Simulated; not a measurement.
# What other settings do to the phonons of PbSe(001) slab, 2 layers

Wanted: the effect of changed and faulty phonon settings on PbSe(001) slab, 2 layers.

Method: DFT LDA, scalar-relativistic, plane waves, PAW; PAW set soft_1.

Report form: the programs' logs are mostly left out.

### 1. The starting structure

The cell holds 4 atoms: 2 Pb and 2 Se. Its edges and angles: a = 4.279 Å, b = 4.279 Å, c = 29.920 Å, α = 90.0°, β = 90.0°, γ = 90.0°. Vacuum lies along c.

Structure file:

```cif
data_structure
_symmetry_space_group_name_H-M 'P 1'
_symmetry_Int_Tables_number 1
_cell_length_a 4.2793
_cell_length_b 4.2793
_cell_length_c 29.9200
_cell_angle_alpha 90.000
_cell_angle_beta 90.000
_cell_angle_gamma 90.000
_cell_volume 547.91
loop_
_atom_site_label
_atom_site_type_symbol
_atom_site_fract_x
_atom_site_fract_y
_atom_site_fract_z
_atom_site_occupancy
Pb1 Pb 0.00000 0.00000 0.22263 1
Pb2 Pb 0.50000 0.50000 0.31413 1
Se3 Se 0.50000 0.50000 0.22147 1
Se4 Se 0.00000 0.00000 0.31530 1
```

### 2. Modes at Γ

The cell comes from relaxations at this level that are not shown. The zone centre comes first: it holds the modes that light can see, as far as symmetry allows. The response to a homogeneous field gives the Born charges and the dielectric tensor.

input.yaml

```yaml
crystal:
  lattice:
    - [3.0259358111, 3.0259358111, 0.0]
    - [-3.0259358111, 3.0259358111, 0.0]
    - [0.0, 0.0, 29.92001632]
  atoms:
    - { symbol: Pb, position: [0.0, 0.0, 0.2226346373] }
    - { symbol: Pb, position: [0.5, 0.5, 0.3141297758] }
    - { symbol: Se, position: [0.5, 0.5, 0.2214693541] }
    - { symbol: Se, position: [0.0, 0.0, 0.315295059] }
  periodic: [true, true, false]
kpoints:
  mp_grid: { grid: [8, 8, 1] }
hamiltonian:
  xc: lda
  pseudopotentials: { kind: paw, paw: { folder: soft_1 }, xc_functional: pbe }
scf:
  occupations: { method: fixed }
output:
  eigenvalues: true
phonons:
  method: dfpt
  dielectric: true
```

Command:

```sh
$ dft run input.yaml --threads 8 --pin off --max-ram 16384MiB --backend cpu --events-out ev --progress --plain --runs-dir out
```

Wall time 1.9 min (8 threads of Arm Neoverse V1, shared host); peak memory 2.5 GiB; 14 min of CPU time.

This step gave:

```
gap on the k-mesh                                       : 1.403 eV
sum-rule residual before enforcement                    : 1.25e-4 eV/Å²
miss of the charge sum rule                             : 0.06144 e
estimated error of the dielectric tensor                : 0.03451
estimated error of the Born charges                     : 0.05372 e
point group                                             : 4/mmm
area per atom                                           : 4.578 Å²
highest optical mode at the zone centre (no LO-TO term) : 172.5 cm⁻¹
lowest optical zone-centre mode                         : 37.14 cm⁻¹
largest Born charge (third of the trace)                : 3.539 e
```

Without the LO-TO term. Patterns of degenerate modes are one choice out of their space. The modes at Γ (shares of kinetic energy by element, %):

| mode | frequency (cm⁻¹) | symmetry | Pb % | Se % |
| --- | --- | --- | --- | --- |
| 1 | 0.0 | acoustic | 72 | 28 |
| 2 | 0.0 | acoustic | 72 | 28 |
| 3 | 0.0 | acoustic | 72 | 28 |
| 4 | 37.1 | Eg | 94 | 6 |
| 5 | 37.1 | Eg | 94 | 6 |
| 6 | 48.6 | A1g | 71 | 29 |
| 7 | 53.7 | Eu | 28 | 72 |
| 8 | 53.7 | Eu | 28 | 72 |
| 9 | 100.4 | Eg | 6 | 94 |
| 10 | 100.4 | Eg | 6 | 94 |
| 11 | 143.2 | A1g | 29 | 71 |
| 12 | 172.5 | A2u | 28 | 72 |

Displacements in mode 5 (37.1 cm⁻¹), the largest set to 1:
```
Pb1  0.00 -1.00  0.00
Pb2  0.00  1.00  0.00
Se3  0.00 -0.42  0.00
Se4  0.00  0.42  0.00
```

Displacements in mode 10 (100.4 cm⁻¹), the largest set to 1:
```
Pb1  0.00 -0.16  0.00
Pb2  0.00  0.16  0.00
Se3  0.00  1.00  0.00
Se4  0.00 -1.00  0.00
```

Before it was imposed, the acoustic sum rule was missed by 1.3e-4 eV/Å² and the charge sum rule by 0.061 e. The charge miss is large and points to the mesh or the basis. The lowest optical mode is real, 37.1 cm⁻¹.

### 3. Response at finite wavevector

Stability and thermal properties need the whole zone. Linear response on a 4×4×1 q mesh gives force constants as far as a supercell of that size would.

input.yaml: that of step 2 with these lines changed.

```diff
@@ -22,2 +22,7 @@
   method: dfpt
-  dielectric: true
+  dielectric: false
+  qmesh: [4, 4, 1]
+  temperatures: { t_max: 1000, t_step: 50 }
+  qpath:
+    path: [[0.0, 0.0, 0.0], [0.0, 0.5, 0.0], [0.5, 0.5, 0.0], [0.0, 0.0, 0.0]]
+    npoints: 10
```

Run time: 9.1 min. Hardware: 8 threads; peak memory 3.5 GiB; 70 min of CPU time.

This step gave:

```
sum-rule residual before enforcement                    : 1.09e-4 eV/Å²
lowest frequency on the path                            : 0 cm⁻¹
highest frequency on the path or at a solved wavevector : 172.5 cm⁻¹
mean frequency                                          : 88.1 cm⁻¹
lowest mode on the q mesh (acoustic modes at Γ apart)   : 18.33 cm⁻¹
zero-point energy per atom                              : 16.38 meV
heat capacity at 300 K                                  : 24.46 J/(mol atoms K)
vibrational entropy at 300 K                            : 50.93 J/(mol atoms K)
```

Frequencies (cm⁻¹) solved at each irreducible wavevector; negative means imaginary. Frequencies by wavevector, by row:

```
q in reciprocal lattice units  star  mode 1  mode 2  mode 3  mode 4  mode 10  mode 11  mode 12
                        0 0 0     1       0       0       0    37.1    100.4    143.2    172.5
                     0 0.25 0     4    18.3    37.9      45    47.5    144.3    150.6    167.2
                     0 -0.5 0     2    35.8    35.8    54.6    54.6    136.3    158.1    158.1
                  0.25 0.25 0     4    23.9    29.2    42.2    47.8    132.9    150.6    160.9
                  0.25 -0.5 0     4    33.2    33.2      48      48    122.8    155.1    155.1
                  -0.5 -0.5 0     1    32.3    32.3    36.5    36.5    106.2    150.1    150.1
```

Symmetry leaves 6 wavevectors to solve. The lowest mode among them, the acoustic zeros apart, lies at q = (0, 0.25, 0) and is real, 18.3 cm⁻¹.

### 4. Test: looser force threshold

The change under test: looser force threshold. Small displacements give small forces, which a loose threshold can swamp. Against the base run the input also has finite displacements, to which this key belongs, in place of linear response, in the unit cell and a cap on SCF iterations.

input.yaml, the sections that differ from step 3:

```yaml
scf:
  occupations: { method: fixed }
  max_iter: 100
phonons:
  method: fd
  supercell: [1, 1, 1]
  dr2_threshold: 0.0001
  amplitude: 0.002
# crystal, kpoints, hamiltonian, output: as in step 3
```

It took 13 s on 8 threads; peak memory 1.3 GiB.

The run finished. A setting was moved off its sound value on purpose, so it serves as a test and not as the result.

The fault put into the input: a force threshold too loose for the displacement.

### 5. Test: first element's mass doubled

The change under test: first element's mass doubled. Force constants stay, and frequencies scale with the masses. Against the base run the input also has a 2×2×1 q mesh.

input.yaml, the sections that differ from step 4:

```yaml
scf:
  occupations: { method: fixed }
phonons:
  method: dfpt
  qmesh: [2, 2, 1]
  temperatures: { t_max: 1000, t_step: 50 }
  qpath:
    path: [[0.0, 0.0, 0.0], [0.0, 0.5, 0.0], [0.5, 0.5, 0.0], [0.0, 0.0, 0.0]]
    npoints: 10
  dielectric: false
  masses: [{ species: Pb, mass: 414.4 }]
# crystal, kpoints, hamiltonian, output: as in step 4
```

Elapsed: 3.2 min, on 8 threads; peak memory 2.6 GiB.

Numbers from this step:

```yaml
highest_frequency_on_the_path_or_at_a_solved_wavevector: 160.2 cm⁻¹
mean_frequency: 78.5 cm⁻¹
highest_optical_mode_at_the_zone_centre_no_lo_to_term: 160.2 cm⁻¹
lowest_optical_zone_centre_mode: 26.66 cm⁻¹
lowest_mode_on_the_q_mesh_acoustic_modes_at_gamma_apart: 24.55 cm⁻¹
zero_point_energy_per_atom: 14.59 meV
heat_capacity_at_300_k: 24.53 J/(mol atoms K)
vibrational_entropy_at_300_k: 55.08 J/(mol atoms K)
```

Frequencies (cm⁻¹) solved at each irreducible wavevector; negative means imaginary. Frequencies by wavevector, by row:

```csv
q in reciprocal lattice units,star,mode 1,mode 2,mode 3,mode 4,mode 10,mode 11,mode 12
0 0 0,1,0,0,0,26.7,98.9,133.2,160.2
0 -0.5 0,2,27.1,27.1,38.6,38.6,130.3,151.8,151.8
-0.5 -0.5 0,1,24.6,24.6,26.5,26.5,105.4,139.5,139.5
```

With first element's mass doubled the lowest optical mode at Γ goes from 37.1 to 26.7 cm⁻¹ and the highest from 172.5 to 160.2 cm⁻¹.

### 6. Outcome

```yaml
highest_optical_mode_at_the_zone_centre_no_lo_to_term_base: 173 cm⁻¹
lowest_optical_zone_centre_mode_base: 37.1 cm⁻¹
highest_optical_mode_at_the_zone_centre_no_lo_to_term_first_element_s_mass_doubled: 160 cm⁻¹
lowest_optical_zone_centre_mode_first_element_s_mass_doubled: 26.7 cm⁻¹
```

**Reading.** With finite displacements and looser force threshold in place of linear response, the modes at Γ move by up to 52.7 cm⁻¹, and the result is not to be trusted. With first element's mass doubled the lowest optical mode at Γ goes from 37.1 to 26.7 cm⁻¹ and the highest from 172.5 to 160.2 cm⁻¹. In a sheet or slab the interpolated bending branch near Γ is rough, since the rotational sum rule isn't imposed. The interpolation holds no dipole term, so the longitudinal optical branches lack the steep rise from Γ that a polar sheet shows. Dielectric tensors refer to the cell with its vacuum. Spin-orbit coupling is left out, which can matter for the heavy elements here. The PAW files were made for PBE and serve the other functionals too. The starting cell was built on a prototype and not taken from a measurement. These are harmonic frequencies at zero temperature: anharmonic shifts, linewidths and thermal expansion are left out.

[Logs are printed without paths, hosts, clocks, repeated set-up lines and the standing remarks that a program may print on its own settings, such as how far it seeks lower states.]

[Hosts, paths, dates, database ids (printed as entryN), source tags and the programs' standing remarks are cut or masked in the printed files.]
